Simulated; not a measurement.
**InTe monolayer: modes against uniaxial strain along the armchair direction, normal to a, with the width clamped**

Wanted: the shifts of the zone-centre modes of InTe monolayer with strain.

Calculated with an electronic-structure code; DFT PBE, scalar-relativistic, plane waves, PAW; PAW set soft_1.

**1. The structure**

The cell holds 4 atoms: 2 In and 2 Te. Its edges and angles: a = 4.450 Å, b = 4.450 Å, c = 34.500 Å, α = 90.0°, β = 90.0°, γ = 120.0°. Vacuum lies along c. The height across the vacuum is the one that the program set for its solve, not the one typed.

**2. Relaxation**

The cell and atoms are relaxed, since residual forces and stress would shift the frequencies. The program lengthens the typed cell of 22.0 Å along the normal to 34.5 Å, as its cut-off of the electrostatics needs, and moves no atom.

Contents of input.yaml:

```yaml
crystal:
  lattice:
    - [4.45, 0.0, 0.0]
    - [-2.225, 3.85381, 0.0]
    - [0.0, 0.0, 22.0]
  atoms:
    - { symbol: In, position: [0.333333, 0.666667, 0.563636] }
    - { symbol: In, position: [0.333333, 0.666667, 0.436364] }
    - { symbol: Te, position: [0.666667, 0.333333, 0.621591] }
    - { symbol: Te, position: [0.666667, 0.333333, 0.378409] }
  periodic: [true, true, false]
kpoints:
  mp_grid: { grid: [9, 9, 1] }
hamiltonian:
  xc: pbe
  pseudopotentials: { kind: paw, paw: { folder: soft_1 } }
scf:
  occupations: { method: gaussian, width: 0.02 }
output:
  forces: true
  stress: true
  eigenvalues: true
relax:
  adjacent_minimum: "off"
  f_tol: 0.005
  max_steps: 80
  cell: { stress_2d_tol: 0.02 }
```

Launch:

```
> dft run input.yaml --threads 4 --pin off --max-ram 16384MiB --backend cpu --events-out ev --progress --plain --runs-dir out
```

Numbers of over 12 decimals in the logs are rounded to 6 here.

Log:

```text
Warning: crystal.periodic: the lattice vector that does not repeat stood 0.000° off the slab's normal, 22.000 Å along it as the deck builds it. The run solves the slab on a vector along the normal, 34.500 Å long, with every atom where it was (on the deck's vector they left 16.65 Å outside them, and the widest stretch free of ions among them is 2.80 Å). A fractional position that the run reports is one of the run's ce [...]
Warning: the atoms were moved onto the symmetric positions of the space group found under crystal.symmetry.tolerance 1.0e-5 (fractional; no operation is sought that the atoms, as they stand in a round, miss by more than twice it, and no atom is moved by as much as it), and the run uses the moved positions. Before a round's move an operation carried an atom to 4.45e-6 Å from where it should land, the largest such dist [...]
crystal.periodic: the lattice vector that does not repeat stood 0.000° off the slab's normal, 22.000 Å along it as the deck builds it. The run solves the slab on a vector along the normal, 34.500 Å long, with every atom where it was (on the deck's vector they left 16.65 Å outside them, and the widest stretch free of ions among them is 2.80 Å). A fractional position that the run reports is one of the run's cell, which [...]
Engine: dft, x86_64-unknown-linux-gnu
Pseudopotentials: kind: paw
Pseudopotential: In, paw, valence charge 13, recommended cutoff 420 eV (normal), soft_1/In.paw
Pseudopotential: Te, paw, valence charge 16, recommended cutoff 420 eV (normal), soft_1/Te.paw
Functional definition: PBE
  parameter kappa = 0.804
  parameter beta = 0.066725
  exchange = pbe_x(kappa = kappa, mu = beta*pi^2/3)
  correlation = pbe_c(beta = beta)
Crystal: 4 atoms, lattice volume = 591.656 Å³
Basis set: ecut = 420 eV, 11605 PW (Γ), exchange–correlation on 60×60×480 points (8 copies of the dense FFT grid, shifted against one another)
Bands: 35, of which v1, the nominal top of the filled ones, is band 29 counted from 1 (28 counted from 0)
Symmetry: 12 space group operations
Space group: P-6m2 (ITA 187), of the structure as read, at distance tolerance 8.4e-5 Å
k-points: 12 of 81 (time reversal used)
Non-local potential: In, projectors of the file, l = 0: 2, l = 1: 2, l = 2: 2, l = 3: 1
Non-local potential: Te, projectors of the file, l = 0: 2, l = 1: 2, l = 2: 2, l = 3: 1
PAW form: soft (Blöchl's): semilocal exchange-correlation on the pseudo side does not see the compensation charge
PAW one-centre angular grid: In, 590 points (default); XC on 64 Gauss nodes
PAW one-centre angular grid: Te, 590 points (default); XC on 64 Gauss nodes
Initial density: superposition of atomic densities (neutral atoms: chi_scale 0, normalization atom)
Initial wavefunctions: pseudopotential atomic-orbital guess
Functional: x = pbe(κ = 0.804, μ = 0.219515), c = pbe(β = 0.066725)
iter 1 solved again at ethr=1.60e-3 eV; its pass at ethr=3.10e-3 eV (dr2=9.29e-1 eV) is discarded
SCF iter   1: F=—  HF=-25157.436024 eV  |F-HF|=—  |Δ(HF+E_count)|=         —  Δρ=1.02e-2  dr2=9.26e-1  ethr=1.60e-3  ⟨swp⟩=1.2  Hψ=3261  notcnv=0
preconditioner: auto → Resta (q_TF=auto, 1.853 Å⁻¹)  ε∞=1.5  [insulator: Δε(μ)=1.025 eV  Ē_g=12.849 eV  σ=0.020 eV  W_gap=1.00  n_scr=74 (ndim 8)  ℏωp=9.4 eV  f_vac=0.725  D(μ)=0.00/eV (n_scr^D=0)  ε∞_Penn≈1.5  vacuum switching on, ρ_ref=1.2e-2 e/Å³]
SCF iter   2: F=—  HF=-25157.273705 eV  |F-HF|=—  |Δ(HF+E_count)|=   1.62e-1  Δρ=5.49e-3  dr2=2.20e-1  ethr=1.60e-3  ⟨swp⟩=4.0  Hψ=843  notcnv=0
SCF iter   3: F=—  HF=-25157.273452 eV  |F-HF|=—  |Δ(HF+E_count)|=   2.53e-4  Δρ=2.75e-3  dr2=1.24e-1  ethr=3.80e-4  ⟨swp⟩=4.0  Hψ=938  notcnv=0  defer=15
SCF iter   4: F=—  HF=-25157.258038 eV  |F-HF|=—  |Δ(HF+E_count)|=   1.54e-2  Δρ=7.61e-4  dr2=4.94e-3  ethr=2.13e-4  ⟨swp⟩=3.1  Hψ=580  notcnv=0  defer=15
SCF iter   5: F=—  HF=-25157.259397 eV  |F-HF|=—  |Δ(HF+E_count)|=   1.36e-3  Δρ=3.09e-4  dr2=4.78e-4  ethr=8.51e-6  ⟨swp⟩=4.0  Hψ=1057  notcnv=0  defer=15
SCF iter   6: F=—  HF=-25157.259401 eV  |F-HF|=—  |Δ(HF+E_count)|=   4.11e-6  Δρ=1.19e-4  dr2=5.04e-5  ethr=8.25e-7  ⟨swp⟩=2.1  Hψ=633  notcnv=0  defer=15
SCF iter   7: F=—  HF=-25157.259542 eV  |F-HF|=—  |Δ(HF+E_count)|=   1.40e-4  Δρ=1.88e-5  dr2=3.76e-6  ethr=8.69e-8  ⟨swp⟩=3.5  Hψ=834  notcnv=0  defer=15
SCF iter   8: F=—  HF=-25157.259542 eV  |F-HF|=—  |Δ(HF+E_count)|=   8.42e-7  Δρ=7.71e-6  dr2=2.80e-7  ethr=6.48e-9  ⟨swp⟩=2.7  Hψ=751  notcnv=0  defer=15
SCF iter   9: F=-25157.259542 eV  HF=-25157.259543 eV  |F-HF|=4.50e-8  |Δ(HF+E_count)|=   1.41e-7  Δρ=2.90e-6  dr2=4.59e-8  ethr=1.72e-10  ⟨swp⟩=17.5  Hψ=2470  notcnv=0
SCF 1 converged in 9 iterations: F = -25157.259542 eV  dr2 = 4.59e-8
  greatest PAW one-centre occupation: 0.998 electrons in one spin orbital (limit 2), on the Te atom at site 3 (counted from 0), in its partial waves of l = 2
relax step   1: F+E_penalty+E_count = -25157.25954246 eV  Δ(F+E_penalty+E_count) = +0.000e0 eV  max|allowed force component| = 3.475e-1 eV/Å  Δτ_max = 0.0000 Å  P = +0.087 N/m  Ω = 591.656 Å³  fix = [c, alpha, beta]  reactions: c +0.000 N/m  (9 SCF iters, dr2 threshold 1.00e-7 eV, accepted)
Crystal: 4 atoms, lattice volume = 581.375 Å³
Basis set: ecut = 420 eV, 11449 PW (Γ), exchange–correlation on 60×60×480 points (8 copies of the dense FFT grid, shifted against one another)
Initial density: handed on by an earlier stage of this run
Initial wavefunctions: those handed on with the density
iter 1 solved again at ethr=1.14e-4 eV; its pass at ethr=3.10e-3 eV (dr2=6.59e-2 eV) is discarded
SCF iter   1: F=—  HF=-25157.273107 eV  |F-HF|=—  |Δ(HF+E_count)|=         —  Δρ=2.74e-3  dr2=6.08e-2  ethr=1.14e-4  ⟨swp⟩=3.0  Hψ=3003  notcnv=0
preconditioner: auto → Resta (q_TF=auto, 1.858 Å⁻¹)  ε∞=1.5  [insulator: Δε(μ)=1.362 eV  Ē_g=12.905 eV  σ=0.020 eV  W_gap=1.00  n_scr=74 (ndim 8)  ℏωp=9.5 eV  f_vac=0.719  D(μ)=0.00/eV (n_scr^D=0)  ε∞_Penn≈1.5  vacuum switching on, ρ_ref=1.2e-2 e/Å³]
SCF iter   2: F=—  HF=-25157.267089 eV  |F-HF|=—  |Δ(HF+E_count)|=   6.02e-3  Δρ=1.43e-3  dr2=2.86e-2  ethr=1.05e-4  ⟨swp⟩=4.1  Hψ=817  notcnv=0
SCF iter   3: F=—  HF=-25157.264142 eV  |F-HF|=—  |Δ(HF+E_count)|=   2.95e-3  Δρ=9.58e-4  dr2=8.86e-3  ethr=4.92e-5  ⟨swp⟩=4.8  Hψ=913  notcnv=0  defer=4
SCF iter   4: F=—  HF=-25157.263591 eV  |F-HF|=—  |Δ(HF+E_count)|=   5.51e-4  Δρ=4.47e-4  dr2=1.69e-3  ethr=1.53e-5  ⟨swp⟩=2.6  Hψ=538  notcnv=0  defer=6
SCF iter   5: F=—  HF=-25157.263548 eV  |F-HF|=—  |Δ(HF+E_count)|=   4.22e-5  Δρ=1.09e-4  dr2=5.98e-5  ethr=2.92e-6  ⟨swp⟩=2.7  Hψ=673  notcnv=0  defer=6
[...]
SCF iter   2: F=—  HF=-25157.297912 eV  |F-HF|=—  |Δ(HF+E_count)|=   1.52e-3  Δρ=6.56e-4  dr2=7.65e-3  ethr=2.28e-5  ⟨swp⟩=3.8  Hψ=833  notcnv=0
SCF iter   3: F=—  HF=-25157.296799 eV  |F-HF|=—  |Δ(HF+E_count)|=   1.11e-3  Δρ=4.45e-4  dr2=1.29e-3  ethr=1.32e-5  ⟨swp⟩=4.1  Hψ=813  notcnv=0
SCF iter   4: F=—  HF=-25157.296693 eV  |F-HF|=—  |Δ(HF+E_count)|=   1.06e-4  Δρ=1.59e-4  dr2=1.41e-4  ethr=2.23e-6  ⟨swp⟩=2.0  Hψ=488  notcnv=0
SCF iter   5: F=—  HF=-25157.296776 eV  |F-HF|=—  |Δ(HF+E_count)|=   8.25e-5  Δρ=3.38e-5  dr2=4.11e-6  ethr=2.43e-7  ⟨swp⟩=3.5  Hψ=810  notcnv=0
SCF iter   6: F=—  HF=-25157.296777 eV  |F-HF|=—  |Δ(HF+E_count)|=   1.97e-6  Δρ=8.43e-6  dr2=4.99e-7  ethr=7.08e-9  ⟨swp⟩=3.3  Hψ=990  notcnv=0
SCF iter   7: F=-25157.296777 eV  HF=-25157.296777 eV  |F-HF|=7.15e-9  |Δ(HF+E_count)|=   1.34e-7  Δρ=2.12e-6  dr2=2.20e-8  ethr=6.90e-10  ⟨swp⟩=10.0  Hψ=2174  notcnv=0
the search or the solves at the SCF's close seem to have found levels that the self-consistency loop had missed (the run counts 1). By its estimate they hold under 1e-12 electrons; where the run keeps them, the occupations were computed again with them
SCF 3 converged in 7 iterations: F = -25157.296777 eV  dr2 = 2.20e-8
relax step   3: F+E_penalty+E_count = -25157.29677737 eV  Δ(F+E_penalty+E_count) = -3.312e-2 eV  max|allowed force component| = 1.235e-2 eV/Å  Δτ_max = 0.0854 Å  P = -0.339 N/m  Ω = 581.504 Å³  energy of the carried Pulay correction = +3.457e-4 eV  fix = [c, alpha, beta]  reactions: c -0.000 N/m  (7 SCF iters, dr2 threshold 4.00e-7 eV, accepted)
[...]
relax step   4: F+E_penalty+E_count = -25157.29856929 eV  Δ(F+E_penalty+E_count) = -1.792e-3 eV  max|allowed force component| = 2.627e-3 eV/Å  Δτ_max = 0.0031 Å  P = -0.165 N/m  Ω = 577.904 Å³  energy of the carried Pulay correction = +4.707e-4 eV  fix = [c, alpha, beta]  reactions: c -0.000 N/m  (5 SCF iters, dr2 threshold 1.22e-7 eV, accepted)
[...]
relax step   5: F+E_penalty+E_count = -25157.29927688 eV  Δ(F+E_penalty+E_count) = -7.076e-4 eV  max|allowed force component| = 3.096e-3 eV/Å  Δτ_max = 0.0067 Å  P = -0.022 N/m  Ω = 574.561 Å³  energy of the carried Pulay correction = +5.880e-4 eV  fix = [c, alpha, beta]  reactions: c -0.000 N/m  (6 SCF iters, dr2 threshold 2.90e-8 eV, accepted)
[...]
relax step   6: F+E_penalty+E_count = -25157.29930787 eV  Δ(F+E_penalty+E_count) = -3.099e-5 eV  max|allowed force component| = 3.549e-4 eV/Å  Δτ_max = 0.0015 Å  P = +0.001 N/m  Ω = 574.037 Å³  energy of the carried Pulay correction = +6.064e-4 eV  fix = [c, alpha, beta]  reactions: c +0.000 N/m  (6 SCF iters, dr2 threshold 5.19e-10 eV, accepted)
Initial wavefunctions: pseudopotential atomic-orbital guess (no wavefunctions were taken with the density)
iter 1 solved again at ethr=4.72e-7 eV; its pass at ethr=3.10e-3 eV (dr2=2.74e-4 eV) is discarded
SCF iter   1: F=—  HF=-25157.298632 eV  |F-HF|=—  |Δ(HF+E_count)|=         —  Δρ=1.74e-5  dr2=4.29e-7  ethr=4.72e-7  ⟨swp⟩=5.8  Hψ=4633  notcnv=0
eigensolver tolerance schedule: the retry pair's looser diagonalisation over-reported the residual by 637.56 of it (diagonalisation noise at 0.11 of the residual, at the tolerance the schedule requests for it); recorded, not acted on — ethr = c·dr2/N_el stays at c = 1.0e-1
SCF iter   2: F=—  HF=-25157.298708 eV  |F-HF|=—  |Δ(HF+E_count)|=   7.57e-5  Δρ=7.84e-6  dr2=9.56e-8  ethr=7.39e-10  ⟨swp⟩=3.4  Hψ=965  notcnv=0
SCF iter   3: F=—  HF=-25157.298708 eV  |F-HF|=—  |Δ(HF+E_count)|=   1.06e-7  Δρ=2.67e-6  dr2=7.92e-8  ethr=1.65e-10  ⟨swp⟩=2.5  Hψ=797  notcnv=0
SCF iter   4: F=—  HF=-25157.298708 eV  |F-HF|=—  |Δ(HF+E_count)|=  2.91e-10  Δρ=1.10e-6  dr2=1.62e-8  ethr=1.37e-10  ⟨swp⟩=3.6  Hψ=791  notcnv=0
SCF iter   5: F=—  HF=-25157.298708 eV  |F-HF|=—  |Δ(HF+E_count)|=  7.20e-10  Δρ=3.51e-7  dr2=2.01e-10  ethr=2.79e-11  ⟨swp⟩=3.0  Hψ=669  notcnv=0
SCF iter   6: F=—  HF=-25157.298708 eV  |F-HF|=—  |Δ(HF+E_count)|=  2.80e-10  Δρ=8.77e-8  dr2=1.71e-11  ethr=1.00e-12  ⟨swp⟩=2.4  Hψ=822  notcnv=0
SCF iter   7: F=-25157.298708 eV  HF=-25157.298708 eV  |F-HF|=1.31e-10  |Δ(HF+E_count)|=  4.37e-11  Δρ=1.95e-8  dr2=1.05e-12  ethr=1.00e-12  ⟨swp⟩=11.7  Hψ=2678  notcnv=0
SCF 7 converged in 7 iterations: F = -25157.298708 eV  dr2 = 1.05e-12
relax step   7: F+E_penalty+E_count = -25157.29870783 eV  Δ(F+E_penalty+E_count) = +6.000e-4 eV  max|allowed force component| = 4.182e-4 eV/Å  Δτ_max = 0.0000 Å  P = -0.000 N/m  Ω = 574.037 Å³  fix = [c, alpha, beta]  reactions: c -0.000 N/m  stress off target by 3.32e-4 N/m on what of the cell is left free  SCF on the basis re-selected at this cell (its energy is not comparable with the rows above)  (7 SCF iters)
basis re-selected at this cell: Δ(F+E_penalty+E_count) = +6.000e-4 eV, ΔP = -0.001 N/m vs the last step (what re-selecting the basis moved, of the pressure what is left beyond the Pulay correction that the steps carried, after the strain that the cell walked since its last selection, with what the two solves' SCF thresholds leave and, on support functions, any second-order correction that the steps lacked; it is no m [...]
SCF converged after 7 iterations
Free energy (F): -25157.298708 eV
Harris-Foulkes:  -25157.298708 eV  (|F-HF|=1.31e-10)
Internal energy: -25157.298708 eV  (E = F + TS)
E sigma→0 (E₀):  -25157.298708 eV
Fermi energy:    -4.739065 eV
--- Per-component energies (eV) ---
  E_band       = -1385.712548
  E_kinetic    = 778.201327
  E_local      = -114968.072851  (includes V_loc(G=0)·N_el)
  E_nonlocal   = 786.160893
  E_hartree    = 56872.804375
  E_xc         = -528.692646
  E_vxc        = -379.619183  (∫ρ·V_xc dr)
  E_paw        = -17761.871200  (= ΣΔE_a)
  E_vpaw       = -1347.992012  (= ΣTr[D̂ρ^β])
  E_aug_tail   = 0.000497  (compensation charges beyond the density's cutoff)
  E_ewald      = 49664.170899
  E_smearing   = -0.000000  (= −TS)
  E_closure    = 0.000000  (closes the sum)
  Σ components = -25157.298708   (vs F -25157.298708, Δ=0.00e0)
--- Forces (eV/Å), atoms counted from 1 ---
  atom   1  In     0.00000000    -0.00000000    -0.00041821
  atom   2  In     0.00000000     0.00000000     0.00041821
  atom   3  Te    -0.00000000    -0.00000000     0.00015499
  atom   4  Te    -0.00000000    -0.00000000    -0.00015499
  max |Σ_I F_I| component: 8.10e-17 eV/Å
--- 2D stress c σ (N/m, compression-positive) ---
       -0.000332      -0.000000       0.000000
       -0.000000      -0.000332       0.000000
        0.000000       0.000000      -0.000000
  P = ½ c Tr σ = -0.0003 N/m
--- Band table (eV; the first three rows and the last of 12) ---
  k-point 0: bands = [... 25 lower, -5.8386, -5.7302, -5.7302, -5.4638, -4.0668, -3.1874, -1.6593 (-1.6593°), -1.6593 (-1.6593°), ... 2 higher]
  k-point 1: bands = [... 25 lower, -6.3540, -5.9959, -5.8678, -5.4119, -3.5228, -2.6939, -1.9483, -1.4936 (-1.4936°), ... 2 higher]
  k-point 2: bands = [... 25 lower, -6.9514, -6.3379, -6.1738, -5.5271, -3.2270, -2.9915, -1.4131 (-1.4131°), -1.2177 (-1.2177°), ... 2 higher]
  k-point 11: bands = [... 25 lower, -7.9676, -7.0191, -6.7052, -6.5277, -3.1301, -3.0745, -1.5580, -0.9453, ... 2 higher]
  ° read free of the cell's end (the report's vacuum.weakly_bound_levels)
--- Relaxed structure (6 steps of the walk, 6 accepted, 1 SCFs on fresh bases) ---
  F+E_penalty+E_count = -25157.29870783 eV   max|allowed force component| = 4.182e-4 eV/Å   (the final SCF, on the basis selected at the relaxed cell)
  cell:  # Å, volume = 574.0374 Å³
    - [4.383239, -3.705863332107058e-18, 0]
    - [-2.191620, 3.795997, 0]
    - [0, 0, 34.500008]
  atoms:
    - { symbol: In, position: [0.333333, 0.666667, 0.359746] }
    - { symbol: In, position: [0.333333, 0.666667, 0.277935] }
    - { symbol: Te, position: [0.666667, 0.333333, 0.399838] }
    - { symbol: Te, position: [0.666667, 0.333333, 0.237843] }
```

The job ended after 34 s (4 threads of Intel Xeon Platinum 8488C (Sapphire Rapids), shared host; peak memory 1.1 GiB; 2.1 min of CPU time).

The steps of the relaxation:

```csv
step,energy less that of the first step (eV),largest force component (eV/Å),volume (Å³)
1,0.0000,0.3475,591.66
2,-0.0041,0.4006,581.38
3,-0.0372,0.0124,581.50
4,-0.0390,0.0026,577.90
5,-0.0397,0.0031,574.56
6,-0.0398,0.0004,574.04
7*,-0.0392,0.0004,574.04
```

Relaxation steps marked * repeat the geometry before them on a plane-wave basis chosen anew for their cell, so energy and pressure can jump there.

The run keeps the 12 symmetry operations that it works with, so distortions that break them were not tested.

```csv
cell as run,before,after,change
a (Å),4.450,4.383,-1.5 %
b (Å),4.450,4.383,-1.5 %
```

The atoms that moved most (Å, along periodic axes as changes of fractional coordinates times the final cell, across vacuum about the mean position):

```csv
atom,dx,dy,dz,length
Te4,0.000,0.000,-0.119,0.119
Te3,0.000,0.000,0.119,0.119
In1,0.000,0.000,0.011,0.011
In2,0.000,0.000,-0.011,0.011
```

The relaxed structure:

```xyz
4
Lattice="4.3832 0.0000 0.0000 -2.1916 3.7960 0.0000 0.0000 0.0000 34.5000" Properties=species:S:1:pos:R:3
In    0.0000    2.5307   12.4113
In    0.0000    2.5307    9.5887
Te    2.1916    1.2653   13.7944
Te    2.1916    1.2653    8.2056
```

This step gave:

```
gap on the k-mesh : 1.345 eV
area per atom     : 4.16 Å²
```

The relaxation ends with a largest force component of 4.2e-4 eV/Å.

[end of part 1 of 3]

[Logs are printed without paths, hosts, clocks, repeated set-up lines and the standing remarks that a program may print on its own settings, such as how far it seeks lower states.]

[Hosts, paths, dates, database ids (printed as entryN), source tags and the programs' standing remarks are cut or masked in the printed files.]
